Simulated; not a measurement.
# Mg on Mo(110): change of the work function, part 2 of 4

How does Mg on the hollow site change the work function of Mo(110) as the layer fills?

Plane-wave DFT, PBE, built-in PAW.

So far, work function, upper face (eV): step 2 (the clean slab) 4.60.

## (3) The covered slab, k-mesh 4×4×1, coverage 0.111 ML

System of this step: Mg/Mo(110). The cell holds 37 atoms: 36 Mo and 1 Mg. Cell: a = 8.184 Å, b = 8.184 Å, c = 27.257 Å, α = 90.0°, β = 90.0°, γ = 70.5°. Vacuum lies along c.

The clean slab as it ended is repeated in the plane and the adsorbate is set on one face; the cell's size fixes the coverage, and the k-mesh shrinks with it to keep the sampling density about even. Adsorbate and upper layers relax, since the dipole depends on the height.

Input file input.yaml:

```yaml
crystal:
  lattice:
    - [6.6821590821, -4.725, 0.0]
    - [6.6821590821, 4.725, 0.0]
    - [0.0, 0.0, 27.2572421875]
  atoms:
    - { symbol: Mo, position: [0.0, 0.0, 0.330187476] }
    - { symbol: Mo, position: [0.1666666667, 0.1666666667, 0.4119047071] }
    - { symbol: Mo, position: [0.0, 0.0, 0.4944376262] }
    - { symbol: Mo, position: [0.1666666667, 0.1666666667, 0.5731745622] }
    - { symbol: Mo, position: [0.0, 0.3333333333, 0.330187476] }
    - { symbol: Mo, position: [0.1666666667, 0.5, 0.4119047071] }
    - { symbol: Mo, position: [0.0, 0.3333333333, 0.4944376262] }
    - { symbol: Mo, position: [0.1666666667, 0.5, 0.5731745622] }
    - { symbol: Mo, position: [0.0, 0.6666666667, 0.330187476] }
    - { symbol: Mo, position: [0.1666666667, 0.8333333333, 0.4119047071] }
    - { symbol: Mo, position: [0.0, 0.6666666667, 0.4944376262] }
    - { symbol: Mo, position: [0.1666666667, 0.8333333333, 0.5731745622] }
    - { symbol: Mo, position: [0.3333333333, 0.0, 0.330187476] }
    - { symbol: Mo, position: [0.5, 0.1666666667, 0.4119047071] }
    - { symbol: Mo, position: [0.3333333333, 0.0, 0.4944376262] }
    - { symbol: Mo, position: [0.5, 0.1666666667, 0.5731745622] }
    - { symbol: Mo, position: [0.3333333333, 0.3333333333, 0.330187476] }
    - { symbol: Mo, position: [0.5, 0.5, 0.4119047071] }
    - { symbol: Mo, position: [0.3333333333, 0.3333333333, 0.4944376262] }
    - { symbol: Mo, position: [0.5, 0.5, 0.5731745622] }
    - { symbol: Mo, position: [0.3333333333, 0.6666666667, 0.330187476] }
    - { symbol: Mo, position: [0.5, 0.8333333333, 0.4119047071] }
    - { symbol: Mo, position: [0.3333333333, 0.6666666667, 0.4944376262] }
    - { symbol: Mo, position: [0.5, 0.8333333333, 0.5731745622] }
    - { symbol: Mo, position: [0.6666666667, 0.0, 0.330187476] }
    - { symbol: Mo, position: [0.8333333333, 0.1666666667, 0.4119047071] }
    - { symbol: Mo, position: [0.6666666667, 0.0, 0.4944376262] }
    - { symbol: Mo, position: [0.8333333333, 0.1666666667, 0.5731745622] }
    - { symbol: Mo, position: [0.6666666667, 0.3333333333, 0.330187476] }
    - { symbol: Mo, position: [0.8333333333, 0.5, 0.4119047071] }
    - { symbol: Mo, position: [0.6666666667, 0.3333333333, 0.4944376262] }
    - { symbol: Mo, position: [0.8333333333, 0.5, 0.5731745622] }
    - { symbol: Mo, position: [0.6666666667, 0.6666666667, 0.330187476] }
    - { symbol: Mo, position: [0.8333333333, 0.8333333333, 0.4119047071] }
    - { symbol: Mo, position: [0.6666666667, 0.6666666667, 0.4944376262] }
    - { symbol: Mo, position: [0.8333333333, 0.8333333333, 0.5731745622] }
    - { symbol: Mg, position: [0.28, 0.28, 0.669812524] }
kpoints:
  mp_grid: { grid: [4, 4, 1] }
hamiltonian:
  xc: pbe
scf:
  occupations: { method: fermi_dirac, width: 0.1 }
  convergence: { dr2_threshold: 1.0e-08 }
efield:
  axis: 3
  dipole_correction: true
  ramp_position: 0.97
  ramp_width: 0.06
relax:
  f_tol: 0.02
  max_steps: 60
  constraints:
    - { sites: [0, 1, 4, 5, 8, 9, 12, 13, 16, 17, 20, 21, 24, 25, 28, 29, 32, 33] }
output:
  write_potential: true
  write_density: true
  volumetric_format: npy
```

On the command line:

```bash
$ dft run input.yaml --threads 4 --pin off --max-ram 16384MiB --backend cpu --events-out ev --progress --plain --runs-dir out
```

Numbers of over 12 decimals in the logs are rounded to 6 here.

Log:

```text
[...]
Crystal: 37 atoms, lattice volume = 1721.197 Å³
Basis set: ecut = 420 eV, 33683 PW (Γ), exchange–correlation on 120×120×384 points (8 copies of the dense FFT grid, shifted against one another)
Bands: 309, of which v1, the nominal top of the filled ones, is band 257 counted from 1 (256 counted from 0)
Symmetry: 2 space group operations
[...]
k-points: 7 of 16 (time reversal used)
[...]
SCF iter   1: F=—  HF=-180318.942422 eV  |F-HF|=—  |Δ(HF+E_count)|=         —  Δρ=3.81e-3  dr2=2.58e0  ethr=1.77e-3  p=0.441 e·Å  D=4.64e-2 V/Å  ΔV_dip=-1.26 eV  dr2_dipole=9.61e-1  V_vac-E_F(+/−)=3.62/4.89 eV  ⟨swp⟩=9.6  Hψ=10298  notcnv=0
[...]
SCF iter  10: F=-180318.902424 eV  HF=-180318.902424 eV  |F-HF|=1.06e-8  |Δ(HF+E_count)|=   2.31e-8  Δρ=3.06e-7  dr2=4.37e-9  ethr=1.95e-12  p=0.383 e·Å  D=4.03e-2 V/Å  ΔV_dip=-1.10 eV  dr2_dipole=1.41e-11  V_vac-E_F(+/−)=3.56/4.66 eV  ⟨swp⟩=10.6  Hψ=15288  notcnv=0
SCF 1 converged in 10 iterations: F = -180318.902424 eV  dr2 = 4.37e-9
[...]
relax step   1: F+E_penalty+E_count = -180318.90242360 eV  Δ(F+E_penalty+E_count) = +0.000e0 eV  max|allowed force component| = 8.862e-1 eV/Å  Δτ_max = 0.0000 Å  (10 SCF iters, accepted)
[...]
SCF iter   1: F=—  HF=-180319.057684 eV  |F-HF|=—  |Δ(HF+E_count)|=         —  Δρ=2.47e-3  dr2=2.38e-1  ethr=3.22e-5  p=0.383 e·Å  D=4.03e-2 V/Å  ΔV_dip=-1.10 eV  dr2_dipole=3.41e-2  V_vac-E_F(+/−)=3.57/4.66 eV  ⟨swp⟩=2.0  Hψ=7210  notcnv=0
[...]
eigensolver tolerance schedule calibrated: the retry pair's looser diagonalisation under-reported the residual by θ = 0.30 (0.15/decade); ethr = c·dr2/N_el runs at the constant in force after the calibration composes with the one it found (an armed cap, an earlier calibration), c = 4.3e-2
[...]
SCF iter   2: F=—  HF=-180319.044278 eV  |F-HF|=—  |Δ(HF+E_count)|=   1.34e-2  Δρ=1.06e-3  dr2=5.12e-2  ethr=1.98e-5  p=0.383 e·Å  D=4.03e-2 V/Å  ΔV_dip=-1.10 eV  dr2_dipole=1.57e-3  V_vac-E_F(+/−)=3.56/4.66 eV  ⟨swp⟩=2.0  Hψ=3802  notcnv=0
[...]
SCF iter   9: F=-180319.041084 eV  HF=-180319.041084 eV  |F-HF|=1.45e-8  |Δ(HF+E_count)|=   9.12e-8  Δρ=5.37e-7  dr2=9.03e-9  ethr=1.00e-12  p=0.374 e·Å  D=3.93e-2 V/Å  ΔV_dip=-1.07 eV  dr2_dipole=6.92e-12  V_vac-E_F(+/−)=3.58/4.66 eV  ⟨swp⟩=11.0  Hψ=15744  notcnv=0
SCF 2 converged in 9 iterations: F = -180319.041084 eV  dr2 = 9.03e-9
relax step   2: F+E_penalty+E_count = -180319.04108393 eV  Δ(F+E_penalty+E_count) = -1.387e-1 eV  max|allowed force component| = 5.865e-1 eV/Å  Δτ_max = 0.1902 Å  (9 SCF iters, accepted)
SCF iter   1: F=—  HF=-180319.124217 eV  |F-HF|=—  |Δ(HF+E_count)|=         —  Δρ=2.11e-3  dr2=3.08e-1  ethr=4.20e-4  p=0.374 e·Å  D=3.93e-2 V/Å  ΔV_dip=-1.07 eV  dr2_dipole=4.82e-2  V_vac-E_F(+/−)=3.59/4.66 eV  ⟨swp⟩=5.4  Hψ=5635  notcnv=0
[...]
SCF iter  10: F=-180319.109693 eV  HF=-180319.109693 eV  |F-HF|=2.88e-9  |Δ(HF+E_count)|=   2.58e-8  Δρ=2.50e-7  dr2=3.06e-9  ethr=1.95e-12  p=0.350 e·Å  D=3.68e-2 V/Å  ΔV_dip=-1.00 eV  dr2_dipole=1.19e-11  V_vac-E_F(+/−)=3.65/4.65 eV  ⟨swp⟩=10.4  Hψ=14362  notcnv=0
SCF 3 converged in 10 iterations: F = -180319.109693 eV  dr2 = 3.06e-9
relax step   3: F+E_penalty+E_count = -180319.10969341 eV  Δ(F+E_penalty+E_count) = -6.861e-2 eV  max|allowed force component| = 2.136e-1 eV/Å  Δτ_max = 0.1999 Å  (10 SCF iters, accepted)
[...]
relax step   4: F+E_penalty+E_count = -180319.14571280 eV  Δ(F+E_penalty+E_count) = -3.602e-2 eV  max|allowed force component| = 1.228e-1 eV/Å  Δτ_max = 0.1883 Å  (10 SCF iters, accepted)
[...]
relax step   5: F+E_penalty+E_count = -180319.16360715 eV  Δ(F+E_penalty+E_count) = -1.789e-2 eV  max|allowed force component| = 6.917e-2 eV/Å  Δτ_max = 0.2000 Å  (9 SCF iters, accepted)
[...]
relax step   6: F+E_penalty+E_count = -180319.16921028 eV  Δ(F+E_penalty+E_count) = -5.603e-3 eV  max|allowed force component| = 4.215e-2 eV/Å  Δτ_max = 0.1325 Å  (8 SCF iters, accepted)
SCF iter   1: F=—  HF=-180319.166841 eV  |F-HF|=—  |Δ(HF+E_count)|=         —  Δρ=2.45e-4  dr2=1.63e-3  ethr=1.64e-6  p=0.345 e·Å  D=3.63e-2 V/Å  ΔV_dip=-0.99 eV  dr2_dipole=1.46e-4  V_vac-E_F(+/−)=3.66/4.65 eV  ⟨swp⟩=4.4  Hψ=4951  notcnv=0
[...]
SCF iter   7: F=-180319.169729 eV  HF=-180319.169729 eV  |F-HF|=1.65e-8  |Δ(HF+E_count)|=   6.34e-8  Δρ=5.21e-7  dr2=9.66e-9  ethr=1.95e-12  p=0.346 e·Å  D=3.64e-2 V/Å  ΔV_dip=-0.99 eV  dr2_dipole=3.22e-10  V_vac-E_F(+/−)=3.66/4.65 eV  ⟨swp⟩=11.3  Hψ=15916  notcnv=0
SCF 7 converged in 7 iterations: F = -180319.169729 eV  dr2 = 9.66e-9
relax step   7: F+E_penalty+E_count = -180319.16972923 eV  Δ(F+E_penalty+E_count) = -5.189e-4 eV  max|allowed force component| = 9.760e-3 eV/Å  Δτ_max = 0.0235 Å  (7 SCF iters, accepted)
NSCF: frozen V_eff on 7 k-points
[...]
SCF converged after 7 iterations
Free energy (F): -180319.169729 eV
[...]
Internal energy: -180318.104547 eV  (E = F + TS)
E sigma→0 (E₀):  -180318.637138 eV
Entropy (-TS):   -1.065183 eV (-28.789 meV/atom)
Fermi energy:    4.302212 eV
Dipole field:    D = 0.036403 V/Å  (p = 0.346260 e·Å, saw-weighted, corrected)
Work function:   Φ+ = 3.6628 eV   Φ− = 4.6550 eV
[...]
--- Forces (eV/Å), atoms counted from 1 ---
  atom   1  Mo    -0.01720472     0.00000000     0.48921001
  atom   2  Mo    -0.01352093     0.00000000    -0.51114742
  atom   3  Mo     0.00099832     0.00000000    -0.00002479
  atom   4  Mo     0.00249927     0.00000000    -0.00739324
  atom   5  Mo    -0.00201992     0.00764527     0.51570109
  atom   6  Mo    -0.00045434    -0.01452710    -0.48765454
  atom   7  Mo     0.00050185     0.00008353     0.00020711
  atom   8  Mo    -0.00033092    -0.00260360     0.00975998
  atom   9  Mo    -0.00017669     0.00245528     0.50662802
  atom  10  Mo    -0.00754670    -0.02314736    -0.50588938
  atom  11  Mo    -0.00059319    -0.00055948     0.00219388
  atom  12  Mo     0.00175353    -0.00397622     0.00181082
  atom  13  Mo    -0.00201992    -0.00764527     0.51570109
  atom  14  Mo    -0.00045434     0.01452710    -0.48765454
  atom  15  Mo     0.00050185    -0.00008353     0.00020711
  atom  16  Mo    -0.00033092     0.00260360     0.00975998
  atom  17  Mo     0.00010321     0.00000000     0.48771024
  atom  18  Mo     0.01197990     0.00000000    -0.51053611
  atom  19  Mo     0.00338699     0.00000000     0.00332682
  atom  20  Mo     0.00117465     0.00000000    -0.00774598
  atom  21  Mo     0.00208887     0.00745884     0.51574168
  atom  22  Mo     0.00722405     0.02305240    -0.50552017
  atom  23  Mo    -0.00085825    -0.00010012     0.00015560
  atom  24  Mo    -0.00354856     0.00523584     0.00031117
  atom  25  Mo    -0.00017669    -0.00245528     0.50662802
  atom  26  Mo    -0.00754670     0.02314736    -0.50588938
  atom  27  Mo    -0.00059319     0.00055948     0.00219388
  atom  28  Mo     0.00175353     0.00397622     0.00181082
  atom  29  Mo     0.00208887    -0.00745884     0.51574168
  atom  30  Mo     0.00722405    -0.02305240    -0.50552017
  atom  31  Mo    -0.00085825     0.00010012     0.00015560
  atom  32  Mo    -0.00354856    -0.00523584     0.00031117
  atom  33  Mo     0.01726270     0.00000000     0.48904372
  atom  34  Mo    -0.00044872     0.00000000    -0.52540783
  atom  35  Mo    -0.00103292     0.00000000     0.00056361
  atom  36  Mo     0.00094071     0.00000000    -0.00484392
  atom  37  Mg     0.00179324     0.00000000    -0.00966558
  max |Σ_I F_I| component: 1.99e-5 eV/Å
--- Band table (eV; the first three rows and the last of 7) ---
  k-point 0: bands = [... 253 lower, 4.0858, 4.1083, 4.3736, 4.4414, 4.6303, 4.6520, 4.6881, 4.8851, ... 48 higher]
  k-point 1: bands = [... 253 lower, 4.2246, 4.2785, 4.3884, 4.5139, 4.5238, 4.5658, 4.6223, 4.6858, ... 48 higher]
  k-point 2: bands = [... 253 lower, 4.1143, 4.1599, 4.2732, 4.3126, 4.3832, 4.3867, 4.4318, 4.5992, ... 48 higher]
  k-point 6: bands = [... 253 lower, 3.8329, 3.8406, 3.8729, 3.8797, 3.9045, 4.0229, 4.0235, 4.1283, ... 48 higher]
--- Relaxed structure (7 steps of the walk, 7 accepted, 0 SCFs on fresh bases) ---
  F+E_penalty+E_count = -180319.16972923 eV   max|allowed force component| = 9.760e-3 eV/Å
  atoms:
    - { symbol: Mo, position: [0.0, 0.0, 0.330187] }
    - { symbol: Mo, position: [0.1666666667, 0.1666666667, 0.411905] }
    - { symbol: Mo, position: [0.000608383, 0.000608383, 0.494678] }
    - { symbol: Mo, position: [0.167006, 0.167006, 0.574710] }
    - { symbol: Mo, position: [5.551115123125783e-17, 0.3333333333, 0.330187] }
    - { symbol: Mo, position: [0.1666666667, 0.5, 0.411905] }
    - { symbol: Mo, position: [-0.00132224, 0.333205, 0.494185] }
    - { symbol: Mo, position: [0.163683, 0.502976, 0.572582] }
    - { symbol: Mo, position: [5.551115123125783e-17, 0.666667, 0.330187] }
    - { symbol: Mo, position: [0.166667, 0.833333, 0.411905] }
    - { symbol: Mo, position: [-0.000839869, 0.667500, 0.494103] }
    - { symbol: Mo, position: [0.167751, 0.833624, 0.573912] }
    - { symbol: Mo, position: [0.3333333333, 5.551115123125783e-17, 0.330187] }
    - { symbol: Mo, position: [0.5, 0.1666666667, 0.411905] }
    - { symbol: Mo, position: [0.333205, -0.00132224, 0.494185] }
    - { symbol: Mo, position: [0.502976, 0.163683, 0.572582] }
    - { symbol: Mo, position: [0.333333, 0.333333, 0.330187] }
    - { symbol: Mo, position: [0.5, 0.5, 0.411905] }
    - { symbol: Mo, position: [0.333307, 0.333307, 0.494072] }
    - { symbol: Mo, position: [0.499547, 0.499547, 0.574723] }
    - { symbol: Mo, position: [0.333333, 0.6666666667, 0.330187] }
    - { symbol: Mo, position: [0.5, 0.833333, 0.411905] }
    - { symbol: Mo, position: [0.333457, 0.667948, 0.494187] }
    - { symbol: Mo, position: [0.498916, 0.833015, 0.573915] }
    - { symbol: Mo, position: [0.666667, 5.551115123125783e-17, 0.330187] }
    - { symbol: Mo, position: [0.833333, 0.166667, 0.411905] }
    - { symbol: Mo, position: [0.667500, -0.000839869, 0.494103] }
    - { symbol: Mo, position: [0.833624, 0.167751, 0.573912] }
    - { symbol: Mo, position: [0.6666666667, 0.333333, 0.330187] }
    - { symbol: Mo, position: [0.833333, 0.5, 0.411905] }
    - { symbol: Mo, position: [0.667948, 0.333457, 0.494187] }
    - { symbol: Mo, position: [0.833015, 0.498916, 0.573915] }
    - { symbol: Mo, position: [0.6666666667, 0.6666666667, 0.330187] }
    - { symbol: Mo, position: [0.8333333333, 0.8333333333, 0.411905] }
    - { symbol: Mo, position: [0.666041, 0.666041, 0.494683] }
    - { symbol: Mo, position: [0.833315, 0.833315, 0.572913] }
    - { symbol: Mg, position: [0.332898, 0.332898, 0.656456] }
```

Elapsed: 20 min, on 4 threads of Intel Xeon Platinum 8259CL at 2.50GHz (Skylake/Cascade Lake), shared host; peak memory 9.8 GiB; 76 min of CPU time.

The steps of the relaxation:

| step | energy less that of the first step (eV) | largest force component (eV/Å) |
| --- | --- | --- |
| 1 | 0.0000 | 0.8862 |
| 2 | -0.1387 | 0.5865 |
| 3 | -0.2073 | 0.2136 |
| 4 | -0.2433 | 0.1228 |
| 5 | -0.2612 | 0.0692 |
| 6 | -0.2668 | 0.0421 |
| 7 | -0.2673 | 0.0098 |

The run keeps the 2 symmetry operations that it works with, so distortions that break them were not tested.

The atoms that moved most (Å):

| atom | dx | dy | dz | length |
| --- | --- | --- | --- | --- |
| Mg37 | 0.707 | 0.000 | -0.364 | 0.795 |
| Mo20 | -0.006 | 0.000 | 0.042 | 0.043 |
| Mo4 | 0.005 | 0.000 | 0.042 | 0.042 |
| Mo16 | 0.000 | -0.028 | -0.016 | 0.032 |
| Mo8 | 0.000 | 0.028 | -0.016 | 0.032 |
| Mo24 | -0.009 | 0.004 | 0.020 | 0.023 |
| Mo32 | -0.009 | -0.004 | 0.020 | 0.023 |
| Mo28 | 0.009 | 0.004 | 0.020 | 0.022 |

The relaxed structure:

```
Mo Mg
1.0
     6.68216   -4.72500    0.00000
     6.68216    4.72500    0.00000
     0.00000    0.00000   27.25724
Mo Mg
36 1
Direct
  0.00000 0.00000 0.33019
  0.16667 0.16667 0.41190
  0.00061 0.00061 0.49468
  0.16701 0.16701 0.57471
  0.00000 0.33333 0.33019
  0.16667 0.50000 0.41190
  0.99868 0.33320 0.49418
  0.16368 0.50298 0.57258
  0.00000 0.66667 0.33019
  0.16667 0.83333 0.41190
  0.99916 0.66750 0.49410
  0.16775 0.83362 0.57391
  0.33333 0.00000 0.33019
  0.50000 0.16667 0.41190
  0.33320 0.99868 0.49418
  0.50298 0.16368 0.57258
  0.33333 0.33333 0.33019
  0.50000 0.50000 0.41190
  0.33331 0.33331 0.49407
  0.49955 0.49955 0.57472
  0.33333 0.66667 0.33019
  0.50000 0.83333 0.41190
  0.33346 0.66795 0.49419
  0.49892 0.83301 0.57392
  0.66667 0.00000 0.33019
  0.83333 0.16667 0.41190
  0.66750 0.99916 0.49410
  0.83362 0.16775 0.57391
  0.66667 0.33333 0.33019
  0.83333 0.50000 0.41190
  0.66795 0.33346 0.49419
  0.83301 0.49892 0.57392
  0.66667 0.66667 0.33019
  0.83333 0.83333 0.41190
  0.66604 0.66604 0.49468
  0.83331 0.83331 0.57291
  0.33290 0.33290 0.65646
```

This step gave:

| Property | Result |
| --- | --- |
| energy at zero smearing | -180318.6371 eV |
| work function, upper face | 3.663 eV |
| work function, lower face | 4.655 eV |
| dipole along the normal | 0.3463 e·Å |
| step between the vacuum levels | -0.9922 eV |

Running mean over 2.227 Å of the planar mean; the ramp of the sawtooth is left out. The electron's electrostatic potential energy less the Fermi level by z:

| z (Å) | electron's electrostatic potential energy less the Fermi level (eV) |
| --- | --- |
| 3.5 | 4.65 |
| 4.0 | 4.65 |
| 4.5 | 4.65 |
| 5.0 | 4.64 |
| 5.5 | 4.61 |
| 6.0 | 4.51 |
| 6.5 | 4.20 |
| 7.0 | 3.16 |
| 7.5 | -0.149 |
| 8.0 | -5.99 |
| 8.5 | -10.8 |
| 9.0 | -12.4 |
| 9.5 | -12.6 |
| 10.0 | -12.7 |
| 10.5 | -12.8 |
| 11.0 | -12.9 |
| 11.5 | -12.9 |
| 12.0 | -12.8 |
| 12.5 | -12.7 |
| 13.0 | -12.8 |
| 13.5 | -13.0 |
| 14.0 | -13.3 |
| 14.5 | -13.5 |
| 15.0 | -13.2 |
| 15.5 | -12.7 |
| 16.0 | -11.6 |
| 16.5 | -7.92 |
| 17.0 | -2.47 |
| 17.5 | 1.28 |
| 18.0 | 2.45 |
| 18.5 | 2.78 |
| 19.0 | 3.12 |
| 19.5 | 3.45 |
| 20.0 | 3.59 |
| 20.5 | 3.64 |
| 21.0 | 3.65 |
| 21.5 | 3.66 |
| 22.0 | 3.66 |
| 22.5 | 3.66 |
| 23.0 | 3.66 |
| 23.5 | 3.66 |
| 24.0 | 3.66 |

The relaxation took 7 steps and lowered the energy by 0.27 eV; the largest force on the free atoms ends at 0.0098 eV/Å.

The covered face has 3.66 eV, -0.94 eV against the clean one; the bare back face has moved by -0.04 eV, a measure of how thin the slab is.

[end of part 2 of 4]

[Logs are printed without paths, hosts, clocks, repeated set-up lines and the standing remarks that a program may print on its own settings, such as how far it seeks lower states.]

[Hosts, paths, dates, database ids (printed as entryN), source tags and the programs' standing remarks are cut or masked in the printed files.]

[Maps of the electrostatic potential energy from the program leave out the sawtooth potential of an applied field or a dipole correction, so their vacuum need not be flat; planar profiles and work functions include it.]
